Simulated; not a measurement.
## ZrGeTe3 (built on the sites of a database entry of ZrPbO3): a soft mode frozen in

Wanted: the energy along a soft mode of ZrGeTe3 (built on the sites of a database entry of ZrPbO3) and the structure at the end.

Method: DFT PBEsol, scalar-relativistic, plane waves, PAW.

This is a report of a sequence of runs, with most program output left out.

The structure was built from a prototype and need not be the compound's stable phase.

### 1. Starting point

It takes space group Pm-3m (No. 221, cubic). Conventional cell: a = 5.495 Å, b = 5.495 Å, c = 5.495 Å, α = 90.00°, β = 90.00°, γ = 90.00°. Zr has 6 Te at 2.75 Å nearest. Nearest to Ge lie 12 Te at 3.89 Å. Te has 2 Zr at 2.75 Å nearest. Farther neighbours and most contacts between anions are not listed.

### 2. The dispersion

The cell comes from relaxations at this level that are not shown. Stability and thermal properties need the whole zone. Linear response on a 2×2×2 q mesh gives force constants as far as a supercell of that size would.

input.yaml

```yaml
crystal:
  lattice:
    - [5.4945053089, 0.0, 0.0]
    - [0.0, 5.4945053089, 0.0]
    - [0.0, 0.0, 5.4945053089]
  atoms:
    - { symbol: Zr, position: [0.0, 0.0, 0.0] }
    - { symbol: Ge, position: [0.5, 0.5, 0.5] }
    - { symbol: Te, position: [0.5, 0.0, 0.0] }
    - { symbol: Te, position: [0.0, 0.0, 0.5] }
    - { symbol: Te, position: [0.0, 0.5, 0.0] }
kpoints:
  mp_grid: { grid: [6, 6, 6] }
hamiltonian:
  xc: pbesol
scf:
  occupations: { method: methfessel_paxton, width: 0.15 }
output:
  eigenvalues: true
phonons:
  method: dfpt
  qmesh: [2, 2, 2]
  temperatures: { t_max: 1000, t_step: 50 }
  qpath:
    path:
      - [[0.0, 0.0, 0.0], [0.0, 0.5, 0.0], [0.5, 0.5, 0.0], [0.0, 0.0, 0.0], [0.5, 0.5, 0.5], [0.0, 0.5, 0.0]]
      - [[0.5, 0.5, 0.5], [0.5, 0.5, 0.0]]
    npoints: 10
```

Run with:

```sh
> dft run input.yaml --threads 8 --pin off --max-ram 14336MiB --backend cpu --events-out ev --progress --plain --runs-dir out
```

Wall time 2.6 min (8 threads of Arm Neoverse V2, shared host); peak memory 1.8 GiB; 19 min of CPU time.

This step gave:

```
volume per atom                                         : 33.18 Å³
gap on the k-mesh                                       : 0 eV
sum-rule residual before enforcement                    : 1.02e-4 eV/Å²
lowest frequency on the path                            : -122.4 cm⁻¹
point group                                             : m-3m
highest frequency on the path or at a solved wavevector : 222.1 cm⁻¹
highest optical mode at the zone centre (no LO-TO term) : 215.6 cm⁻¹
lowest optical zone-centre mode                         : -118.0 cm⁻¹
lowest mode on the q mesh (acoustic modes at Γ apart)   : -122.4 cm⁻¹
```

Frequencies (cm⁻¹) solved at each irreducible wavevector; negative means imaginary. Frequencies by wavevector, by row:

| q in reciprocal lattice units | star | mode 1 | mode 2 | mode 3 | mode 4 | mode 13 | mode 14 | mode 15 |
| --- | --- | --- | --- | --- | --- | --- | --- | --- |
| 0 0 0 | 1 | -118 | -118 | -118 | -79.7 | 215.6 | 215.6 | 215.6 |
| 0 0 -0.5 | 3 | -113.5 | -113.5 | -89.4 | -80.9 | 184.7 | 219.1 | 219.1 |
| 0 -0.5 -0.5 | 3 | -122.4 | -122.4 | -102.9 | -92.4 | 164.8 | 194 | 222.1 |
| -0.5 -0.5 -0.5 | 1 | -110.2 | -110.2 | -110.2 | -91.9 | 156 | 156 | 204.1 |

Interpolated from a 2×2×2 q mesh. Phonon branches along the path, in cm⁻¹:

| point | branch 1 | branch 2 | branch 3 | branch 4 | branch 12 | branch 13 | branch 14 | branch 15 |
| --- | --- | --- | --- | --- | --- | --- | --- | --- |
| Γ | -118 | -118 | -118 | -80 | 0 | 216 | 216 | 216 |
| halfway | -116 | -116 | -105 | -80 | 102 | 210 | 217 | 217 |
| X | -114 | -114 | -89 | -81 | 174 | 185 | 219 | 219 |
| halfway | -118 | -111 | -104 | -92 | 169 | 180 | 212 | 221 |
| M | -122 | -122 | -103 | -92 | 165 | 165 | 194 | 222 |
| halfway | -118 | -111 | -107 | -87 | 103 | 205 | 214 | 219 |
| Γ | -118 | -118 | -118 | -80 | 0 | 216 | 216 | 216 |
| halfway | -114 | -114 | -104 | -87 | 104 | 205 | 205 | 218 |
| R | -110 | -110 | -110 | -92 | 156 | 156 | 156 | 204 |
| halfway | -112 | -111 | -111 | -91 | 165 | 176 | 205 | 217 |
| X | -114 | -114 | -89 | -81 | 174 | 185 | 219 | 219 |
| jump to R | -110 | -110 | -110 | -92 | 156 | 156 | 156 | 204 |
| halfway | -116 | -116 | -102 | -98 | 160 | 160 | 187 | 214 |
| M | -122 | -122 | -103 | -92 | 165 | 165 | 194 | 222 |

Symmetry leaves 4 wavevectors to solve. The lowest mode among them, the acoustic zeros apart, lies at q = (0, -0.5, -0.5) and is imaginary, 122.4i cm⁻¹, so the energy falls along it.

### 3. The mode frozen in, largest atomic shift 0 Å

The mode followed lies at Γ with frequency 118.0i cm⁻¹ and is 3-fold degenerate, one of the unstable modes though not the softest. At small amplitude the distorted cell has space group no. 38 by a symmetry search on the positions. The undistorted cell that holds it gives the zero of energy on the same k mesh.

input.yaml, the sections that differ from step 2:

```yaml
output:
  forces: true
  stress: true
  eigenvalues: true
# crystal, kpoints, hamiltonian, scf: as in step 2
# phonons: removed
```

Run time: 1.4 s. Hardware: 8 threads; peak memory 0.71 GiB.

Numbers from this step:

* pressure: 0.009740 GPa
* energy from the undistorted cell: 0 meV/atom

The run ends at a pressure of 0.01 GPa.

### 4. The mode frozen in, largest atomic shift 0.6 Å

The atoms are moved along the unstable eigenvector, the largest shift by 0.6 Å, with the cell fixed.

input.yaml, the sections that differ from step 3:

```yaml
crystal:
  lattice:
    - [5.4945053089, 0.0, 0.0]
    - [0.0, 5.4945053089, 0.0]
    - [0.0, 0.0, 5.4945053089]
  atoms:
    - { symbol: Zr, position: [0.0, 0.0067518397, 0.0067518397] }
    - { symbol: Ge, position: [0.5, 0.5772160631, 0.5772160631] }
    - { symbol: Te, position: [0.5, -0.0232450674, -0.0232450674] }
    - { symbol: Te, position: [0.0, -0.0232450674, 0.4977117728] }
    - { symbol: Te, position: [0.0, 0.4977117728, -0.0232450674] }
# kpoints, hamiltonian, scf, output: as in step 3
```

The job ended after 4.5 s (8 threads; peak memory 0.76 GiB).

Numbers from this step:

| Property | Result |
| --- | --- |
| pressure | 0.6097 GPa |
| energy from the undistorted cell | -161.1 meV/atom |

The energy, extrapolated to zero smearing, is -161.15 meV/atom against the undistorted cell.

The run ends at a pressure of 0.61 GPa, with forces up to 1.7 eV/Å.

### 5. Energy along the mode, all amplitudes (two of the runs are shown above)

An imaginary frequency means negative curvature, so the energy should fall and then rise again as anharmonic terms take over.

Numbers from this step:

```yaml
depth_at_the_lowest_point_sampled: 161.1 meV/atom
largest_atomic_shift_at_that_point: 0.6 Å
```

Energy from the parent against largest atomic shift:

| largest atomic shift (Å) | energy from the parent (meV/atom) |
| --- | --- |
| 0.000 | 0 |
| 0.040 | -0.795 |
| 0.080 | -3.19 |
| 0.140 | -9.78 |
| 0.220 | -24.2 |
| 0.320 | -50.7 |
| 0.450 | -97.1 |
| 0.600 | -161 |

Displacement at unit largest shift by atom:

| atom | x (Å) | y (Å) | z (Å) | size |
| --- | --- | --- | --- | --- |
| Zr1 | 0.000 | 0.062 | 0.062 | 0.088 |
| Ge2 | 0.000 | 0.707 | 0.707 | 1.000 |
| Te3 | 0.000 | -0.213 | -0.213 | 0.301 |
| Te4 | 0.000 | -0.213 | -0.021 | 0.214 |
| Te5 | 0.000 | -0.021 | -0.213 | 0.214 |

The lowest of the steps tried is the last one, at 0.6 Å, 161 meV/atom below the parent; the bottom of the well need not coincide with a step.

### 6. Relaxation from the frozen mode

Starting from the lowest point found, all atoms and the cell are let go, so that strain and other modes of the same symmetry can join in.

input.yaml: that of step 4 with these lines changed.

```diff
@@ -21 +21,10 @@
   eigenvalues: true
+  write_density: true
+  write_potential: true
+  elf: true
+  volumetric_format: npy
+relax:
+  adjacent_minimum: "off"
+  f_tol: 0.002
+  max_steps: 120
+  cell: { stress_tol: 0.03 }
```

Wall time 68 s (8 threads); peak memory 0.83 GiB.

The steps of the relaxation:

| step | energy less that of the first step (eV) | largest force component (eV/Å) | pressure (GPa) | volume (Å³) |
| --- | --- | --- | --- | --- |
| 1 | 0.0000 | 1.2075 | 0.61 | 165.88 |
| 2 | -0.4803 | 1.0513 | 0.14 | 169.60 |
| 3 | -0.7395 | 0.3708 | 1.32 | 170.35 |
| 4 | -0.9901 | 0.3714 | 0.11 | 175.41 |
| 5 | -1.1315 | 0.2863 | -0.32 | 176.43 |
| 6 | -1.1540 | 0.0929 | -0.31 | 174.18 |
| 7 | -1.1694 | 0.0445 | 0.30 | 171.85 |
| 8 | -1.1726 | 0.0146 | -0.05 | 173.23 |
| 9 | -1.1728 | 0.0049 | 0.02 | 173.06 |
| 10 | -1.1728 | 0.0015 | 0.00 | 173.09 |
| 11* | -1.1739 | 0.0016 | 0.00 | 173.09 |

Relaxation steps marked * repeat the geometry before them on a plane-wave basis chosen anew for their cell, so energy and pressure can jump there.

The run keeps the 4 symmetry operations that it works with, so distortions that break them were not tested.

| conventional cell, symmetrised | before | after | change |
| --- | --- | --- | --- |
| a (Å) | 5.495 | 5.414 | -1.5 % |
| b (Å) | 7.770 | 7.986 | +2.8 % |
| c (Å) | 7.770 | 8.007 | +3.0 % |
| volume (Å³/atom) | 33.18 | 34.62 | +4.3 % |

The atoms that moved most (Å, as changes of fractional coordinates times the final cell):

| atom | dx | dy | dz | length |
| --- | --- | --- | --- | --- |
| Ge2 | 0.000 | 0.607 | 0.607 | 0.858 |
| Te4 | 0.000 | -0.439 | -0.196 | 0.480 |
| Te5 | 0.000 | -0.196 | -0.439 | 0.480 |
| Te3 | 0.000 | 0.274 | 0.274 | 0.387 |
| Zr1 | 0.000 | -0.247 | -0.247 | 0.349 |

The relaxed structure:

```cif
data_structure
_symmetry_space_group_name_H-M 'P 1'
_symmetry_Int_Tables_number 1
_cell_length_a 5.4138
_cell_length_b 5.6544
_cell_length_c 5.6544
_cell_angle_alpha 89.854
_cell_angle_beta 90.000
_cell_angle_gamma 90.000
_cell_volume 173.09
loop_
_atom_site_label
_atom_site_type_symbol
_atom_site_fract_x
_atom_site_fract_y
_atom_site_fract_z
_atom_site_occupancy
Zr1 Zr 0.00000 0.96319 0.96319 1
Ge2 Ge 0.50000 0.68440 0.68440 1
Te3 Te 0.50000 0.02515 0.02515 1
Te4 Te 0.00000 0.89925 0.46321 1
Te5 Te 0.00000 0.46321 0.89925 1
```

This step gave:

| Quantity | Value |
| --- | --- |
| pressure | -0.002168 GPa |
| volume per atom | 34.62 Å³ |

Valence density in the bc plane at fractional x = 0.000, with atoms of Zr and Te within 0.2 Å of it. It is the smooth field of the valence electrons, not physical close to the nuclei.

Values in e/Å³, 16 rows by 16 columns, each cell a mean:
```
 4  3  1  0  1  1  6 12  9  3  1  0  0  2  4  3
 3  2  1  0  1  2  8 15 12  3  1  0  0  1  3  4
 1  1  0  0  0  1  4  8  6  2  1  0  0  0  1  2
 0  0  0  0  0  1  1  2  1  1  0  0  0  0  0  0
 0  0  0  0  0  0  0  0  0  0  0  0  0  0  0  0
 0  0  0  0  0  0  0  0  0  0  0  0  0  1  1  1
 1  0  0  0  0  0  0  0  0  0  0  0  1  2  3  3
 2  1  0  0  0  0  0  0  0  0  0  0  1  6 12  9
 3  1  0  0  0  0  0  0  0  0  0  0  2  8 15 12
 2  0  0  0  0  0  0  0  0  0  0  0  1  4  8  6
 1  0  0  0  0  0  0  0  0  0  0  0  1  1  2  1
 0  0  0  0  0  0  0  0  0  0  0  0  0  0  1  1
 0  0  0  0  0  0  0  0  0  0  0  0  0  0  0  0
 1  0  0  0  0  0  0  0  0  0  0  0  0  0  1  1
 2  1  0  0  0  0  0  1  1  0  0  0  0  1  2  3
 4  2  1  0  0  1  2  3  2  1  0  0  0  1  3  4
```
Columns run along b (5.7 Å), rows up along c (5.7 Å). Atoms in or near the plane, at fractional coordinates: Zr at (0.96, 0.96), Te at (0.90, 0.46), Te at (0.46, 0.90).

ELF in the bc plane at fractional x = 0.000, with atoms of Zr and Te within 0.2 Å of it. It is the smooth field of the valence electrons, not physical close to the nuclei.

Ten even steps from '_' (0.01) to '@' (0.77), each cell a mean:
```
++@@++==%%**..____==##**--%%%%..
@@%%--++%%++..____--##**--**@@%%
%%==::++%%**--....++##**::::**%%
--....++%%%%**++++****==::::----
++==::--**@@%%%%##**==--==******
%%%%++::::**%%%%**--::==**######
**%%##--..::==--::..--****++--==
==##%%++..________::**##++..____
==##@@**..________--%%%%++..____
++%%@@**::________==%%%%**--....
##@@%%++..________::**@@%%**++**
%%%%**--....::......::**%%%%%%%%
==----::--++****++--::--++++++==
==::..--**%%@@@@%%##++::..::--++
@@**::--%%@@%%####%%%%==..==%%@@
%%@@====%%##++====**%%++--%%@@++
```
Columns run along b (5.7 Å), rows up along c (5.7 Å). Atoms in or near the plane, at fractional coordinates: Zr at (0.96, 0.96), Te at (0.90, 0.46), Te at (0.46, 0.90).

Electrostatic potential energy in the bc plane at fractional x = 0.000, with atoms of Zr and Te within 0.2 Å of it. With pseudopotentials it is smooth inside the atoms' cores, unlike the true potential.

Values in eV, 16 rows by 16 columns, each cell a mean:
```
-52 -40  -9   2  -1 -10  24  49  37  -1  -7   3  -3 -28 -51 -52
-49 -28  -5   3  -2  -8  35  50  46   5  -9   3   0 -18 -43 -51
-23  -9   2   5   1 -10  12  35  24  -6  -5   5   4  -4 -18 -28
 -1   3   6   8   6  -3  -9  -6  -8  -8   3   7   7   4   0  -3
  5   7   9  10   9   7   1  -2  -1   4   8   9   7   5   3   3
  1   7  10  11  11  10   9   9   9   9  10   8   3  -5  -9  -7
-10   1   9  11  12  12  11  11  11  11   9   4  -8  -6   5  -1
 -4  -5   7  11  12  12  12  12  12  11   9  -1  -8  24  46  37
  1  -7   7  11  12  12  12  12  12  11   9  -2  -6  35  50  49
 -8  -3   8  11  12  12  12  12  12  11   9   1  -9  12  35  24
 -7   4   9  11  12  12  12  12  12  12  10   7  -3 -10  -8 -10
  4   8  10  11  12  12  12  12  12  12  11   9   6   1  -2  -1
  4   6   9  10  11  11  11  11  11  11  11  10   8   5   3   2
 -7   0   5   9  10   9   8   7   7   9  10   9   6   2  -5  -9
-34 -15   0   6   8   4  -3  -7  -5   1   7   7   3  -9 -28 -40
-52 -34  -7   4   4  -7  -8   1  -4 -10   1   5  -1 -23 -49 -52
```
Columns run along b (5.7 Å; values clipped at the 3rd and 97th percentile), rows up along c (5.7 Å). Atoms in or near the plane, at fractional coordinates: Zr at (0.96, 0.96), Te at (0.90, 0.46), Te at (0.46, 0.90).

The distorted start has space group Amm2; the relaxation ends in Amm2.

### 7. The new phase in its own primitive cell

The relaxed structure is symmetrised, reduced to its primitive cell and relaxed tightly, as its phonons need.

input.yaml

```yaml
crystal:
  lattice:
    - [5.413762806, 0.0, 0.0]
    - [0.0, 3.9931360686, 4.0033341411]
    - [0.0, -3.9931360686, 4.0033341411]
  atoms:
    - { symbol: Zr, position: [0.0, 0.9631890136, 0.9631890136] }
    - { symbol: Ge, position: [0.5, 0.6844016558, 0.6844016558] }
    - { symbol: Te, position: [0.5, 0.0251457685, 0.0251457685] }
    - { symbol: Te, position: [0.0, 0.8992456223, 0.4632074805] }
    - { symbol: Te, position: [0.0, 0.4632074805, 0.8992456223] }
kpoints:
  mp_grid: { grid: [6, 6, 6] }
hamiltonian:
  xc: pbesol
scf:
  occupations: { method: methfessel_paxton, width: 0.15 }
output:
  forces: true
  stress: true
  eigenvalues: true
relax:
  adjacent_minimum: "off"
  f_tol: 0.001
  max_steps: 60
  cell: { stress_tol: 0.01 }
```

Run time: 24 s. Hardware: 8 threads; peak memory 0.83 GiB.

Little changed from the start: no atom moved by 0.005 Å and no cell edge by 0.1 %.

This step gave:

```
pressure : 6.72e-5 GPa
```

The largest force component left is 0.28 meV/Å and the pressure is 0.000 GPa, within the tolerances set. The cell now holds 34.62 Å³/atom.

### 8. Modes of the new phase

A relaxed structure may still be a saddle point, so its zone-centre modes are computed. No field response is asked, since the mesh shows no gap.

input.yaml

```yaml
crystal:
  lattice:
    - [5.4129345135, 0.0, 0.0]
    - [0.0, 3.9935327383, 4.0036992822]
    - [0.0, -3.9935327383, 4.0036992822]
  atoms:
    - { symbol: Zr, position: [0.0, 0.963172974, 0.963172974] }
    - { symbol: Ge, position: [0.5, 0.6844499981, 0.6844499981] }
    - { symbol: Te, position: [0.5, 0.025133786, 0.025133786] }
    - { symbol: Te, position: [0.0, 0.8992368994, 0.4631958831] }
    - { symbol: Te, position: [0.0, 0.4631958831, 0.8992368994] }
kpoints:
  mp_grid: { grid: [6, 6, 6] }
hamiltonian:
  xc: pbesol
scf:
  occupations: { method: methfessel_paxton, width: 0.15 }
output:
  eigenvalues: true
phonons:
  method: dfpt
```

The job ended after 2.1 min (8 threads; peak memory 2.4 GiB; 15 min of CPU time).

Numbers from this step:

- sum-rule residual before enforcement: 9.66e-5 eV/Å²
- point group: mm2
- highest optical mode at the zone centre (no LO-TO term): 232.8 cm⁻¹
- lowest optical zone-centre mode: -99.69 cm⁻¹

Patterns of degenerate modes are one choice out of their space. The modes at Γ (shares of kinetic energy by element, %) (negative means imaginary):

| mode | frequency (cm⁻¹) | symmetry | Zr % | Ge % | Te % |
| --- | --- | --- | --- | --- | --- |
| 1 | -99.7 | B1 | 0 | 84 | 16 |
| 2 | -37.1 | B2 | 56 | 1 | 43 |
| 3 | 0.0 | acoustic | 17 | 13 | 70 |
| 4 | 0.0 | acoustic | 17 | 13 | 70 |
| 5 | 0.0 | acoustic | 17 | 13 | 70 |
| 6 | 30.9 | B2 | 0 | 5 | 94 |
| 7 | 58.8 | B1 | 32 | 3 | 65 |
| 8 | 59.2 | A1 | 1 | 12 | 87 |
| 9 | 59.5 | A2 | 0 | 0 | 100 |
| 10 | 71.2 | A1 | 38 | 2 | 59 |
| 11 | 76.8 | B2 | 2 | 80 | 18 |
| 12 | 154.8 | B2 | 25 | 1 | 75 |
| 13 | 163.8 | A1 | 3 | 66 | 31 |
| 14 | 191.0 | A1 | 41 | 6 | 53 |
| 15 | 232.8 | B1 | 51 | 0 | 49 |

Displacements in mode 1 (-99.7 cm⁻¹), the largest set to 1:
```
Zr1 -0.06  0.00  0.00
Ge2  1.00  0.00  0.00
Te3 -0.07  0.00  0.00
Te4 -0.23  0.00  0.00
Te5 -0.23  0.00  0.00
```

Displacements in mode 15 (232.8 cm⁻¹), the largest set to 1:
```
Zr1  1.00  0.00  0.00
Ge2  0.01  0.00  0.00
Te3 -0.82  0.00  0.00
Te4  0.05  0.00  0.00
Te5  0.05  0.00  0.00
```

Before it was imposed, the acoustic sum rule was missed by 9.7e-5 eV/Å². Small misses are needed for a sound result but don't prove that mesh and cutoff are converged. The lowest optical mode is imaginary, 99.7i cm⁻¹, so the energy falls along it.

### 9. The phases reached

The phases reached along the modes that were followed are set side by side.

Energies are those of the first relaxation, on the mesh of the frozen mode; space group, volume and gap are those of the last relaxation. Phases, by row:

| mode frozen in | space group | energy from parent (meV/atom) | volume (Å³/atom) | gap on mesh (eV) | lowest zone-centre optical mode (cm⁻¹) | largest shift (Å) |
| --- | --- | --- | --- | --- | --- | --- |
| parent | Pm-3m | 0 | 33.17 | 0 | – | – |
| q = (0, -0.5, -0.5), 122i cm⁻¹ | Pmma | -344.4 | 34.79 | 0 | – | 2.097 |
| q = (0, -0.5, -0.5), 122i cm⁻¹ | Cmmm | -350.5 | 35.36 | 0 | – | 1.239 |
| q = (0, -0.5, -0.5), 122i cm⁻¹ | P2/m | -351.4 | 35.24 | 0 | – | 1.316 |
| q = (0, 0, 0), 118i cm⁻¹ | P4mm | -339.8 | 34.93 | 0 | -45.9 | 1.126 |
| q = (0, 0, 0), 118i cm⁻¹ | R3m | -468.3 | 36.31 | 0 | 26.4 | 1.515 |
| q = (0, 0, 0), 118i cm⁻¹ | Amm2 | -396 | 34.62 | 0 | -99.7 | 1.42 |

### 10. Outcome

- unstable mode of the parent: q = (0, 0, 0), 118i cm⁻¹
- depth at the lowest point sampled: 161 meV/atom
- largest atomic shift at that point: 0.6 Å
- space group reached (within 0.01 Å): Amm2
- energy gained over the parent (first relaxation, on the mesh of the frozen mode): 396 meV/atom
- volume per atom, phase reached: 34.6 Å³
- lowest optical zone-centre mode, phase reached: -99.7 cm⁻¹
- highest optical mode at the zone centre (no LO-TO term), phase reached: 233 cm⁻¹

In words: Along this mode the structure falls into Amm2, 396 meV/atom below the parent. At the parent's cell the well is 161.1 meV/atom deep on the steps tried, with its lowest point at a shift of 0.6 Å. That is the last step tried, so the steps alone don't bracket the bottom of the well. Relaxing atoms and cell changes the gain by +234.82 meV/atom against the lowest step (energies at zero smearing). The new phase still has an imaginary mode at the zone centre of its cell, so it is a saddle point on the way to a lower structure. Of the 6 patterns followed to their end from this parent, this one ends 72.3 meV/atom above the lowest, R3m. Each path keeps the symmetry of its pattern, so a lower phase may lie along a pattern not tried. With no gap, or one that is small against the smearing, the frequencies hang on the k mesh and the smearing, most of all near Kohn anomalies. Spin-orbit coupling is left out, which can matter for the heavy elements here. A phonon run warned that its eigensolver left some bands unconverged in a pass. The starting cell was built on a prototype and not taken from a measurement, so the phase need not exist.

[Logs are printed without paths, hosts, clocks, repeated set-up lines and the standing remarks that a program may print on its own settings, such as how far it seeks lower states.]

[Hosts, paths, dates, database ids (printed as entryN), source tags and the programs' standing remarks are cut or masked in the printed files.]
